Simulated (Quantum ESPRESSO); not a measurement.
# Pt(100) under a row of overlayers, part 7 of 12

Which overlayers raise and which lower the work function of Pt(100), and does electronegativity predict it?

Quantum ESPRESSO 7.5; plane-wave DFT, PBE, GBRV ultrasoft pseudopotentials.

So far. Step 10 (Projections on atomic orbitals, Cu overlayer): The atomic orbitals miss 0.2 % of the occupied states; for empty states the projections can miss much more. Step 11 (Relaxation with pw.x, Ag overlayer): The relaxation lowers the energy by 6 meV an atom. On the free atoms the largest force ends at 0.023 eV/Å.

**12. SCF with pw.x, Ag overlayer**

Input file Ag.esm.in:

```
&control
  prefix = 'Ag.esm'
  outdir = './out'
  pseudo_dir = './pseudo'
  calculation = 'scf'
  tprnfor = .true.
/
&system
  ibrav = 0
  nat = 6
  ntyp = 2
  ecutwfc = 40
  ecutrho = 200
  occupations = 'smearing'
  smearing = 'mv'
  degauss = 0.02
  assume_isolated = 'esm'
  esm_bc = 'bc1'
/
&electrons
  conv_thr = 1e-07
  mixing_beta = 0.4
  electron_maxstep = 120
  mixing_mode = 'local-TF'
/
ATOMIC_SPECIES
  Pt  195.0840  pt_pbe_v1.4.uspp.F.UPF
  Ag  107.8682  ag_pbe_v1.4.uspp.F.UPF
CELL_PARAMETERS angstrom
  2.77185858225127 0.00000000000000 0.00000000000000
  0.00000000000000 2.77185858225127 0.00000000000000
  0.00000000000000 0.00000000000000 26.84000000000000
ATOMIC_POSITIONS crystal
  Pt  0.000000000000 0.000000000000 -0.197785151300
  Pt  0.500000000000 0.500000000000 -0.124759816000
  Pt  0.000000000000 0.000000000000 -0.051734480700
  Pt  0.500000000000 0.500000000000 0.023225736900
  Pt  0.000000000000 0.000000000000 0.097406382400
  Ag  0.000000000000 0.000000000000 0.197785151300
K_POINTS automatic
  10 10 1 0 0 0
```

Command:

```sh
> OMP_NUM_THREADS=1 mpirun -n 4 pw.x -nk 4 -in Ag.esm.in > Ag.esm.out
```

Output:

```text
[banner, memory and clock lines left out]
Program PWSCF v.7.5 starts
[citation notice left out]

[...]
Message from routine setup:
[...]
bravais-lattice index     =            0
     lattice parameter (alat)  =       5.2381  a.u.
     unit-cell volume          =    1391.6219 (a.u.)^3
     number of atoms/cell      =            6
     number of atomic types    =            2
     number of electrons       =        99.00
     number of Kohn-Sham states=           60
     kinetic-energy cutoff     =      40.0000  Ry
     charge density cutoff     =     200.0000  Ry
     scf convergence threshold =      1.0E-07
     mixing beta               =       0.4000
     number of iterations used =            8  local-TF  mixing
     Exchange-correlation=  SLA  PW   PBX  PBC
                           (   1   4   3   4   0   0   0)

     Effective Screening Medium Method
     Boundary Conditions: Vacuum-Slab-Vacuum
     total charge in unit cell        =   0.0000
     grid points for fit at edges     =        4

[...]
PseudoPot. # 1 for Pt read from file:
     ./pseudo/pt_pbe_v1.4.uspp.F.UPF
     Pseudo is Ultrasoft + core correction, Zval = 16.0
     Generated by new atomic code, or converted to UPF format
     Using radial grid of  985 points,  6 beta functions with:
                l(1) =   0
                l(2) =   0
                l(3) =   1
                l(4) =   1
                l(5) =   2
                l(6) =   2
     Q(r) pseudized with  8 coefficients,  rinner =    1.300   1.300   1.300
                                                       1.300   1.300

     PseudoPot. # 2 for Ag read from file:
     ./pseudo/ag_pbe_v1.4.uspp.F.UPF
     Pseudo is Ultrasoft + core correction, Zval = 19.0
     Generated by new atomic code, or converted to UPF format
     Using radial grid of  887 points,  6 beta functions with:
                l(1) =   0
                l(2) =   0
                l(3) =   1
                l(4) =   1
                l(5) =   2
                l(6) =   2
     Q(r) pseudized with  6 coefficients,  rinner =    1.300   1.300   1.300
                                                       1.300   1.300

     atomic species   valence    mass     pseudopotential
     Pt               16.00   195.08400     Pt( 1.00)
     Ag               19.00   107.86820     Ag( 1.00)

      8 Sym. Ops. (no inversion) found

[...]
number of k points=    21  Marzari-Vanderbilt smearing, width (Ry)=  0.0200
[...]
Dense  grid:    66601 G-vectors     FFT dimensions: (  24,  24, 240)

     Smooth grid:    47617 G-vectors     FFT dimensions: (  24,  24, 216)

     Initial potential from superposition of free atoms

     starting charge      95.9999, renormalised to      99.0000

     negative rho (up, down):  9.632E-01 0.000E+00
     Starting wfcs are   73 randomized atomic wfcs

     per-process dynamical memory:    82.8 Mb

     Self-consistent Calculation

     iteration #  1     ecut=    40.00 Ry     beta= 0.40
     Davidson diagonalization with overlap
     ethr =  1.00E-02,  avg # of iterations =  7.4

     negative rho (up, down):  9.739E-01 0.000E+00

     total energy              =   -1340.14296506 Ry
     estimated scf accuracy    <     368.27264840 Ry

     iteration #  2     ecut=    40.00 Ry     beta= 0.40
[...]
negative rho (up, down):  9.249E-01 0.000E+00

[...]
total energy              =   -1348.92852497 Ry
     estimated scf accuracy    <      18.77725421 Ry

     iteration #  3     ecut=    40.00 Ry     beta= 0.40
[...]
negative rho (up, down):  9.104E-01 0.000E+00

[...]
total energy              =   -1349.00117005 Ry
     estimated scf accuracy    <       4.45553120 Ry

     iteration #  4     ecut=    40.00 Ry     beta= 0.40
[...]
negative rho (up, down):  8.828E-01 0.000E+00

[...]
total energy              =   -1348.56493926 Ry
     estimated scf accuracy    <       2.41127341 Ry

     iteration #  5     ecut=    40.00 Ry     beta= 0.40
[...]
negative rho (up, down):  8.962E-01 0.000E+00

[...]
total energy              =   -1348.77887052 Ry
     estimated scf accuracy    <       0.27924749 Ry

     iteration #  6     ecut=    40.00 Ry     beta= 0.40
[...]
c_bands:  4 eigenvalues not converged
     c_bands:  1 eigenvalues not converged
     c_bands:  4 eigenvalues not converged
     c_bands:  3 eigenvalues not converged
[...]
negative rho (up, down):  9.021E-01 0.000E+00

[...]
total energy              =   -1348.95393085 Ry
     estimated scf accuracy    <       0.31125963 Ry

[...]
iteration # 28     ecut=    40.00 Ry     beta= 0.40
[...]
negative rho (up, down):  8.981E-01 0.000E+00

[...]
total energy              =   -1348.95586674 Ry
     estimated scf accuracy    <       0.00000092 Ry

     iteration # 29     ecut=    40.00 Ry     beta= 0.40
[...]
negative rho (up, down):  8.980E-01 0.000E+00

[...]
total energy              =   -1348.95588117 Ry
     estimated scf accuracy    <       0.00000122 Ry

     iteration # 30     ecut=    40.00 Ry     beta= 0.40
[...]
negative rho (up, down):  8.980E-01 0.000E+00

[...]
total energy              =   -1348.95587337 Ry
     estimated scf accuracy    <       0.00000030 Ry

     iteration # 31     ecut=    40.00 Ry     beta= 0.40
[...]
negative rho (up, down):  8.980E-01 0.000E+00

[...]
End of self-consistent calculation

          k = 0.0000 0.0000 0.0000 (  6007 PWs)   bands (ev):

   -96.4662 -59.9322 -59.8870 -59.8870 -58.0292 -57.8587 -57.7872 -57.7872
   -57.7122 -57.7071 -57.7071 -57.6418 -57.6418 -57.2007 -57.1667 -57.1667
   -57.1038 -57.1038 -57.0200 -14.7136 -13.4717 -12.1240 -11.6166 -11.3876
   -11.3304 -10.7909 -10.3508 -10.3054 -10.0109  -9.3973  -9.2901  -8.9410
    -8.4966  -8.4966  -8.1845  -8.1845  -7.6596  -7.6596  -7.6391  -7.5617
    -7.3199  -6.8121  -6.5893  -6.5893  -6.4657  -6.2717  -6.0389  -5.5478
    -5.4677  -5.4677  -5.0589  -4.9512  -4.7782  -4.7782  -4.7592  -3.4987
    -1.2123  -0.2284   0.5131   1.4139

          k = 0.0000 0.1000 0.0000 (  5981 PWs)   bands (ev):

   -96.4652 -59.9309 -59.9002 -59.8859 -58.0227 -57.8740 -57.7949 -57.7825
   -57.7495 -57.7057 -57.6972 -57.6647 -57.6415 -57.1992 -57.1893 -57.1651
   -57.1271 -57.1022 -57.0180 -14.4566 -13.2472 -11.9317 -11.4327 -11.2124
   -11.1397 -10.6284 -10.2940 -10.0850  -9.8916  -9.3714  -9.2184  -8.8122
    -8.5680  -8.4367  -8.3668  -8.1743  -8.0977  -7.7293  -7.7137  -7.6584
    -7.2047  -6.8655  -6.8532  -6.7651  -6.5310  -6.0702  -6.0078  -5.9390
    -5.8147  -5.2724  -5.2272  -5.1870  -5.0662  -4.7309  -3.9251  -2.4421
    -0.9995  -0.0335   0.7345   1.5784

[...]
the Fermi energy is    -5.0497 ev

!    total energy              =   -1348.95588968 Ry
     estimated scf accuracy    <       0.00000007 Ry
     smearing contrib. (-TS)   =       0.00033917 Ry
     internal energy E=F+TS    =   -1348.95622885 Ry

     The total energy is F=E-TS. E is the sum of the following terms:
     one-electron contribution =   35541.41628713 Ry
     hartree contribution      =  -17783.76127209 Ry
     xc contribution           =    -313.33652794 Ry
     ewald contribution        =  -18793.27471595 Ry

     convergence has been achieved in  31 iterations

     negative rho (up, down):  8.980E-01 0.000E+00

     Forces acting on atoms (cartesian axes, Ry/au):

     atom    1 type  1   force =     0.00000000    0.00000000   -0.00401423
     atom    2 type  1   force =     0.00000000    0.00000000   -0.00819697
     atom    3 type  1   force =     0.00000000    0.00000000    0.01107274
     atom    4 type  1   force =     0.00000000    0.00000000   -0.00074661
     atom    5 type  1   force =     0.00000000    0.00000000    0.00047756
     atom    6 type  2   force =     0.00000000    0.00000000    0.00083621

     Total force =     0.014401     Total SCF correction =     0.002726
     SCF correction compared to forces is large: reduce conv_thr to get better values

[...]
```

It took 2.2 min on 4 MPI ranks of Arm Neoverse V2, shared host; peak memory 0.66 GiB; 8.7 min of CPU time.

Numbers from this step:

| Item | Value |
| --- | --- |
| free energy | -18353.4799 eV |
| Fermi energy | -5.050 eV |
| vacuum line at the lower end of the cell, over the Fermi level | 5.675 eV |
| vacuum line at the upper end of the cell, over the Fermi level | 4.424 eV |

The potential energy, planar mean oscillates, so the rows of the table below give means over windows of 2.02 Å about each position, cut where the curve ends. Its maxima inside the range that stand out by 2 % of the span (Å: eV): -4.4: -2.34, -2.4: -2.65, -0.3: -2.10, 1.7: -2.16, 4.0: 3.03. Its minima: -5.3: -20.9, -3.4: -21.3, -1.3: -21.3, 0.7: -21.2, 2.6: -20.9, 5.3: -20.6.

Electrostatic potential energy of an electron; zero at the Fermi level. The potential energy, planar mean by z; means over each step:

z (Å), potential energy, planar mean (eV) and a bar from the least value:
```
   -12.41        5.7 ##############################
   -10.39        5.7 ##############################
    -8.37        5.6 ##############################
    -6.35       -2.7 ################
    -4.33      -12.4 
    -2.31      -12.6 
    -0.29      -12.0 #
     1.73      -12.0 #
     3.75       -3.6 ###############
     5.77       -8.1 #######
     7.79        4.2 ############################
     9.81        4.4 ############################
    11.83        4.4 ############################
```

The covered face stands at 4.42 eV against 5.70 eV when clean.

Inside the slab this potential holds the local part of the pseudopotentials, which can be repulsive at the nuclei; only its value in the vacuum has a meaning of its own.

**13. Projected density of states, Ag overlayer**

Input file Ag.pdos.in:

```
&projwfc
  prefix = 'Ag.esm'
  outdir = './out'
  filpdos = 'Ag.pdos'
  Emin = -13.05
  Emax = -1.05
  DeltaE = 0.1
  ngauss = 0
  degauss = 0.01
/
```

Command:

```sh
> OMP_NUM_THREADS=1 mpirun -n 4 projwfc.x -in Ag.pdos.in > Ag.pdos.out
```

Output:

```text
[banner, memory and clock lines left out]
Program PROJWFC v.7.5 starts

          URL

     ./out/Ag.esm.save/

     IMPORTANT: XC functional enforced from input :
     Exchange-correlation= PBE
                           (   1   4   3   4   0   0   0)
     Any further DFT definition will be discarded
     Please, verify this is what you really want

     negative rho (up, down):  8.980E-01 0.000E+00

     Gaussian broadening (read from input): ngauss,degauss=   0    0.010000

     Calling projwave ....
     one sub-group per band group will be used

     linear algebra parallelized on   4 procs

  Problem Sizes
  natomwfc =           73
  nx       =           37
  nbnd     =           60
  nkstot   =           21
  npwx     =         1588
  nkb      =          108

     Atomic states used for projection
     (read from pseudopotential files):

     state #   1: atom   1 (Pt ), wfc  1 (l=1 m= 1)
     state #   2: atom   1 (Pt ), wfc  1 (l=1 m= 2)
     state #   3: atom   1 (Pt ), wfc  1 (l=1 m= 3)
     state #   4: atom   1 (Pt ), wfc  2 (l=2 m= 1)
     state #   5: atom   1 (Pt ), wfc  2 (l=2 m= 2)
     state #   6: atom   1 (Pt ), wfc  2 (l=2 m= 3)
     state #   7: atom   1 (Pt ), wfc  2 (l=2 m= 4)
     state #   8: atom   1 (Pt ), wfc  2 (l=2 m= 5)
     state #   9: atom   1 (Pt ), wfc  3 (l=0 m= 1)
     state #  10: atom   1 (Pt ), wfc  4 (l=1 m= 1)
     state #  11: atom   1 (Pt ), wfc  4 (l=1 m= 2)
     state #  12: atom   1 (Pt ), wfc  4 (l=1 m= 3)
     state #  13: atom   2 (Pt ), wfc  1 (l=1 m= 1)
     state #  14: atom   2 (Pt ), wfc  1 (l=1 m= 2)
     state #  15: atom   2 (Pt ), wfc  1 (l=1 m= 3)
     state #  16: atom   2 (Pt ), wfc  2 (l=2 m= 1)
     state #  17: atom   2 (Pt ), wfc  2 (l=2 m= 2)
     state #  18: atom   2 (Pt ), wfc  2 (l=2 m= 3)
     state #  19: atom   2 (Pt ), wfc  2 (l=2 m= 4)
     state #  20: atom   2 (Pt ), wfc  2 (l=2 m= 5)
     state #  21: atom   2 (Pt ), wfc  3 (l=0 m= 1)
     state #  22: atom   2 (Pt ), wfc  4 (l=1 m= 1)
     state #  23: atom   2 (Pt ), wfc  4 (l=1 m= 2)
     state #  24: atom   2 (Pt ), wfc  4 (l=1 m= 3)
     state #  25: atom   3 (Pt ), wfc  1 (l=1 m= 1)
     state #  26: atom   3 (Pt ), wfc  1 (l=1 m= 2)
     state #  27: atom   3 (Pt ), wfc  1 (l=1 m= 3)
     state #  28: atom   3 (Pt ), wfc  2 (l=2 m= 1)
     state #  29: atom   3 (Pt ), wfc  2 (l=2 m= 2)
     state #  30: atom   3 (Pt ), wfc  2 (l=2 m= 3)
     state #  31: atom   3 (Pt ), wfc  2 (l=2 m= 4)
     state #  32: atom   3 (Pt ), wfc  2 (l=2 m= 5)
     state #  33: atom   3 (Pt ), wfc  3 (l=0 m= 1)
     state #  34: atom   3 (Pt ), wfc  4 (l=1 m= 1)
     state #  35: atom   3 (Pt ), wfc  4 (l=1 m= 2)
     state #  36: atom   3 (Pt ), wfc  4 (l=1 m= 3)
     state #  37: atom   4 (Pt ), wfc  1 (l=1 m= 1)
     state #  38: atom   4 (Pt ), wfc  1 (l=1 m= 2)
     state #  39: atom   4 (Pt ), wfc  1 (l=1 m= 3)
     state #  40: atom   4 (Pt ), wfc  2 (l=2 m= 1)
     state #  41: atom   4 (Pt ), wfc  2 (l=2 m= 2)
     state #  42: atom   4 (Pt ), wfc  2 (l=2 m= 3)
     state #  43: atom   4 (Pt ), wfc  2 (l=2 m= 4)
     state #  44: atom   4 (Pt ), wfc  2 (l=2 m= 5)
     state #  45: atom   4 (Pt ), wfc  3 (l=0 m= 1)
     state #  46: atom   4 (Pt ), wfc  4 (l=1 m= 1)
     state #  47: atom   4 (Pt ), wfc  4 (l=1 m= 2)
     state #  48: atom   4 (Pt ), wfc  4 (l=1 m= 3)
     state #  49: atom   5 (Pt ), wfc  1 (l=1 m= 1)
     state #  50: atom   5 (Pt ), wfc  1 (l=1 m= 2)
     state #  51: atom   5 (Pt ), wfc  1 (l=1 m= 3)
     state #  52: atom   5 (Pt ), wfc  2 (l=2 m= 1)
     state #  53: atom   5 (Pt ), wfc  2 (l=2 m= 2)
     state #  54: atom   5 (Pt ), wfc  2 (l=2 m= 3)
     state #  55: atom   5 (Pt ), wfc  2 (l=2 m= 4)
     state #  56: atom   5 (Pt ), wfc  2 (l=2 m= 5)
     state #  57: atom   5 (Pt ), wfc  3 (l=0 m= 1)
     state #  58: atom   5 (Pt ), wfc  4 (l=1 m= 1)
     state #  59: atom   5 (Pt ), wfc  4 (l=1 m= 2)
     state #  60: atom   5 (Pt ), wfc  4 (l=1 m= 3)
     state #  61: atom   6 (Ag ), wfc  1 (l=0 m= 1)
     state #  62: atom   6 (Ag ), wfc  2 (l=1 m= 1)
     state #  63: atom   6 (Ag ), wfc  2 (l=1 m= 2)
     state #  64: atom   6 (Ag ), wfc  2 (l=1 m= 3)
     state #  65: atom   6 (Ag ), wfc  3 (l=2 m= 1)
     state #  66: atom   6 (Ag ), wfc  3 (l=2 m= 2)
     state #  67: atom   6 (Ag ), wfc  3 (l=2 m= 3)
     state #  68: atom   6 (Ag ), wfc  3 (l=2 m= 4)
     state #  69: atom   6 (Ag ), wfc  3 (l=2 m= 5)
     state #  70: atom   6 (Ag ), wfc  4 (l=0 m= 1)
     state #  71: atom   6 (Ag ), wfc  5 (l=1 m= 1)
     state #  72: atom   6 (Ag ), wfc  5 (l=1 m= 2)
     state #  73: atom   6 (Ag ), wfc  5 (l=1 m= 3)

[... projections of each state ...]
Lowdin Charges:

     Atom #   1: total charge =  15.9702, s =  0.4473,
     Atom #   1: total charge =  15.9702, p =  6.7814, pz=  2.1814, px=  2.3000, py=  2.3000,
     Atom #   1: total charge =  15.9702, d =  8.7415, dz2=  1.8380, dxz=  1.7568, dyz=  1.7568, dx2-y2=  1.5820, dxy=  1.8079,
     Atom #   2: total charge =  16.0100, s =  0.3537,
     Atom #   2: total charge =  16.0100, p =  7.0257, pz=  2.3610, px=  2.3324, py=  2.3324,
     Atom #   2: total charge =  16.0100, d =  8.6306, dz2=  1.8304, dxz=  1.6452, dyz=  1.6452, dx2-y2=  1.6725, dxy=  1.8372,
     Atom #   3: total charge =  15.9836, s =  0.3497,
     Atom #   3: total charge =  15.9836, p =  6.9931, pz=  2.3352, px=  2.3289, py=  2.3289,
     Atom #   3: total charge =  15.9836, d =  8.6408, dz2=  1.8202, dxz=  1.6619, dyz=  1.6619, dx2-y2=  1.6859, dxy=  1.8110,
     Atom #   4: total charge =  16.0011, s =  0.3531,
     Atom #   4: total charge =  16.0011, p =  7.0034, pz=  2.3439, px=  2.3297, py=  2.3297,
     Atom #   4: total charge =  16.0011, d =  8.6446, dz2=  1.8140, dxz=  1.6711, dyz=  1.6711, dx2-y2=  1.6526, dxy=  1.8359,
     Atom #   5: total charge =  16.0534, s =  0.4077,
     Atom #   5: total charge =  16.0534, p =  6.9128, pz=  2.3021, px=  2.3054, py=  2.3054,
     Atom #   5: total charge =  16.0534, d =  8.7328, dz2=  1.7606, dxz=  1.7746, dyz=  1.7746, dx2-y2=  1.5820, dxy=  1.8410,
     Atom #   6: total charge =  18.9264, s =  2.4539,
     Atom #   6: total charge =  18.9264, p =  6.6909, pz=  2.1560, px=  2.2675, py=  2.2675,
     Atom #   6: total charge =  18.9264, d =  9.7816, dz2=  1.9368, dxz=  1.9755, dyz=  1.9755, dx2-y2=  1.9218, dxy=  1.9719,
     Spilling Parameter:   0.0006

Note: The following floating-point exceptions are signalling: IEEE_DIVIDE_BY_ZERO IEEE_UNDERFLOW_FLAG
Note: The following floating-point exceptions are signalling: IEEE_DIVIDE_BY_ZERO IEEE_UNDERFLOW_FLAG
Note: The following floating-point exceptions are signalling: IEEE_DIVIDE_BY_ZERO IEEE_UNDERFLOW_FLAG
Note: The following floating-point exceptions are signalling: IEEE_DIVIDE_BY_ZERO IEEE_UNDERFLOW_FLAG
```

Wall time 1.6 s (4 MPI ranks); peak memory 0.09 GiB; 6.4 s of CPU time.

Numbers from this step:

| Quantity | Value |
| --- | --- |
| spilling of the projection | 6.00e-4 |

Projected DOS an atom over height of the atomic layer and energy from the Fermi level. Columns are the atomic layers from the bottom up.

Ten even steps from '0' (0.01 states/eV) to '9' (4.37 states/eV), each cell a mean:
```
000001
000000
211111
334330
433340
532240
423230
423241
322231
522342
322338
345439
223339
233349
232227
132323
142420
133310
022100
011100
000000
000000
```
Columns: height of the atomic layer (Å) from -5.31 to 5.31 (not evenly spaced); rows upwards: energy from the Fermi level (eV) from -8.00 to 1.50.

The atomic orbitals miss 0.1 % of the occupied states; for empty states the projections can miss much more.

(Continued in part 8 of 12.)

[Logs are printed without paths, hosts, clocks, repeated set-up lines and the standing remarks that a program may print on its own settings, such as how far it seeks lower states.]

[Hosts, paths, dates, database ids (printed as entryN), source tags and the programs' standing remarks are cut or masked in the printed files.]

[Maps of the electrostatic potential energy from the unnamed code leave out the sawtooth potential of an applied field or a dipole correction, so their vacuum need not be flat; planar profiles and work functions include it.]
